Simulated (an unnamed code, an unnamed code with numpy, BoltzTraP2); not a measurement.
# Strain and the band edges of LiTlF2 (invented, alpha-NaFeO2 type), part 2 of 2

What does a small strain do to the gap and valleys of LiTlF2 (invented, alpha-NaFeO2 type)? The cell was relaxed beforehand at this level; its volume lies 7.8 % under that of the starting entry.

unnamed code; DFT PBEsol, scalar-relativistic, plane waves, PAW.

So far. Step 5 (Strained cell: uniform, -0.5 %): The pressure is 0.77 GPa.

## (9) Strained cell: along z, -0.5 %

Contents of input.yaml:

```yaml
crystal:
  lattice:
    - [1.6238469423, 0.9375284693, 5.9836317543]
    - [-1.6238469423, 0.9375284693, 5.9836317543]
    - [0.0, -1.8750569385, 5.9836317543]
  atoms:
    - { symbol: Li, position: [1.0, 0.0, 0.0] }
    - { symbol: Tl, position: [0.5, 0.5, 0.5] }
    - { symbol: F, position: [0.274508195, 0.274508195, 0.274508195] }
    - { symbol: F, position: [0.725491805, 0.725491805, 0.725491805] }
kpoints:
  mp_grid: { grid: [9, 9, 9] }
hamiltonian:
  xc: pbesol
scf:
  occupations: { method: gaussian, width: 0.01 }
  n_extra_bands: 7
output:
  forces: true
  stress: true
  eigenvalues: true
  eigenstates:
    kpoints:
      - [0.0, 0.5, 0.5]
      - [0.5, 0.0, 0.5]
      - [0.5, 0.5, 0.0]
      - [-0.089325028, -0.438185822, 0.185646726]
      - [-0.089325028, 0.185646726, -0.438185822]
      - [-0.438185822, -0.089325028, 0.185646726]
      - [0.185646726, -0.089325028, -0.438185822]
      - [-0.438185822, 0.185646726, -0.089325028]
      - [0.185646726, -0.438185822, -0.089325028]
  write_potential: true
  volumetric_format: npy
relax:
  adjacent_minimum: "off"
  f_tol: 0.002
  max_steps: 30
```

Started as:

```sh
dft run input.yaml --threads 2 --pin off --max-ram 5120MiB --backend cpu --events-out ev --progress --plain --runs-dir out
```

Elapsed: 9.2 s, on 2 threads of Intel Xeon Platinum 8259CL at 2.50GHz (Skylake/Cascade Lake), shared host; peak memory 0.46 GiB; 17 s of CPU time.

From the run's Fermi level; bands 1 to 15 are filled. Levels at the listed points:

| k1 | k2 | k3 | band 13 (eV) | band 14 (eV) | band 15 (eV) | band 16 (eV) | band 17 (eV) | band 18 (eV) |
| --- | --- | --- | --- | --- | --- | --- | --- | --- |
| 0 | 0.5 | 0.5 | -2.741 | -2.729 | -1.402 | 0.5907 | 6.544 | 8.254 |
| 0.5 | 0 | 0.5 | -2.741 | -2.729 | -1.402 | 0.5907 | 6.544 | 8.254 |
| 0.5 | 0.5 | 0 | -2.741 | -2.729 | -1.402 | 0.5907 | 6.544 | 8.254 |
| -0.0893 | -0.4382 | 0.1856 | -3.291 | -3 | -0.8156 | 2.16 | 3.574 | 7.227 |
| -0.0893 | 0.1856 | -0.4382 | -3.291 | -3 | -0.8156 | 2.16 | 3.574 | 7.227 |
| -0.4382 | -0.0893 | 0.1856 | -3.291 | -3 | -0.8156 | 2.16 | 3.574 | 7.227 |
| 0.1856 | -0.0893 | -0.4382 | -3.291 | -3 | -0.8156 | 2.16 | 3.574 | 7.227 |
| -0.4382 | 0.1856 | -0.0893 | -3.291 | -3 | -0.8156 | 2.16 | 3.574 | 7.227 |
| 0.1856 | -0.4382 | -0.0893 | -3.291 | -3 | -0.8156 | 2.16 | 3.574 | 7.227 |

## (10) Deformation potentials

Levels of different cells share no zero. Differences between bands need none; single edges are taken against a deep semicore band.

This step: DFT PBEsol, scalar-relativistic, plane waves, PAW (unnamed code with numpy post-processing).

Numbers from this step:

```
modulus for uniform scaling (Voigt)     : 49.8 GPa
conduction volume potential             : 4.652 eV, from the deepest semicore band
valence volume potential                : 0.339 eV, from the deepest semicore band
longitudinal constants                  : 56.5, 56.5, 114.2 GPa, along x, y and z of the run's Cartesian frame, ions relaxed
effective acoustic potentials           : 6.57, 2.82 eV, electrons and holes, as the scattering model takes them: the volume part, with a shear part where a uniaxial potential or b and d were obtained; below cubic symmetry the r.m.s. over the strain directions that were run, each counted once
bulk modulus                            : 47.3 GPa
volume deformation potential of the gap : 4.313 eV, dE_gap/dlnV
pressure coefficient of the gap         : -114.1 meV/GPa
```

Central differences at +-0.005; hydro per unit volume strain; mean over a degenerate set; potential at the nuclei: smooth potential under a Gaussian of 0.2 Å, mean over atoms; neither reference gives absolute potentials. Deformation, by row:

| strain | band | point | kx (Å⁻¹) | ky (Å⁻¹) | kz (Å⁻¹) | dE/d(strain), from the electrostatic potential at the nuclei (eV) | the same from the deepest semicore band (eV) | lowest branch less the mean (eV) | highest branch less the mean (eV) |
| --- | --- | --- | --- | --- | --- | --- | --- | --- | --- |
| hydro | conduction | F | 0.967 | 0.558 | -0.348 | - | 4.652 | - | - |
| hydro | valence | (0.09,0.44,-0.19) | 0.675 | -1.004 | -0.119 | - | 0.339 | - | - |
| xx | conduction | F | 0.967 | 0.558 | -0.348 | - | 8.982 | - | - |
| xx | conduction | F | 0 | -1.117 | -0.348 | - | 8.012 | - | - |
| xx | valence | (0.09,0.44,-0.19) | 0.675 | -1.004 | -0.119 | - | 1.673 | - | - |
| xx | valence | (0.09,0.44,-0.19) | -0.532 | 1.086 | -0.119 | - | 3.68 | - | - |
| xx | valence | (0.09,0.44,-0.19) | -1.207 | -0.083 | -0.119 | - | 0.968 | - | - |
| zz | conduction | F | 0.967 | 0.558 | -0.348 | - | -3.357 | - | - |
| zz | valence | (0.09,0.44,-0.19) | 0.675 | -1.004 | -0.119 | - | -3.192 | - | - |

One per cent more volume, by uniform scaling, moves the gap of 1.41 eV by +43 meV.

## (11) Results

| Quantity | Value |
| --- | --- |
| modulus for uniform scaling (Voigt) | 49.8 GPa |
| conduction volume potential | 4.652 eV, from the deepest semicore band |
| valence volume potential | 0.339 eV, from the deepest semicore band |
| longitudinal constants | 56.5, 56.5, 114.2 GPa, along x, y and z of the run's Cartesian frame, ions relaxed |
| effective acoustic potentials | 6.57, 2.82 eV, electrons and holes, as the scattering model takes them: the volume part, with a shear part where a uniaxial potential or b and d were obtained; below cubic symmetry the r.m.s. over the strain directions that were run, each counted once |
| bulk modulus | 47.3 GPa |
| volume deformation potential of the gap | 4.313 eV, dE_gap/dlnV |
| pressure coefficient of the gap | -114.1 meV/GPa |

**Reading.** The gap changes by 4.31 eV per unit of uniform volume strain, and by -114 meV per GPa of hydrostatic pressure. Uniform shrinking of the cell narrows the gap. Pressure strains the axes unevenly, so the pressure coefficient follows from the strain along each axis and is not the volume potential over the bulk modulus. Differences between bands need no reference. Shifts of a single edge depend on the reference, and the one used here is not absolute. Spin–orbit coupling is left out, which can shift and split bands of the heavier elements. The structure was built on a prototype and is not known to exist; its stability against other structures was not tested. A valley off the symmetry points is so flat that its masses mean little at room temperature. Heavy hole masses rest on level differences of a few meV, which the changing plane-wave count disturbs at this cutoff; they can be off by a quarter. Below cubic symmetry pressure strains the axes unequally, so the pressure coefficient is built from the potentials along the axes and differs from −a/B.

[Launcher and loader lines and one remark on files are left out of these logs.]

[Logs are printed without paths, hosts, clocks, repeated set-up lines and the standing remarks that a program may print on its own settings, such as how far it seeks lower states.]

[Hosts, paths, dates, database ids (printed as entryN), source tags and the programs' standing remarks are cut or masked in the printed files.]
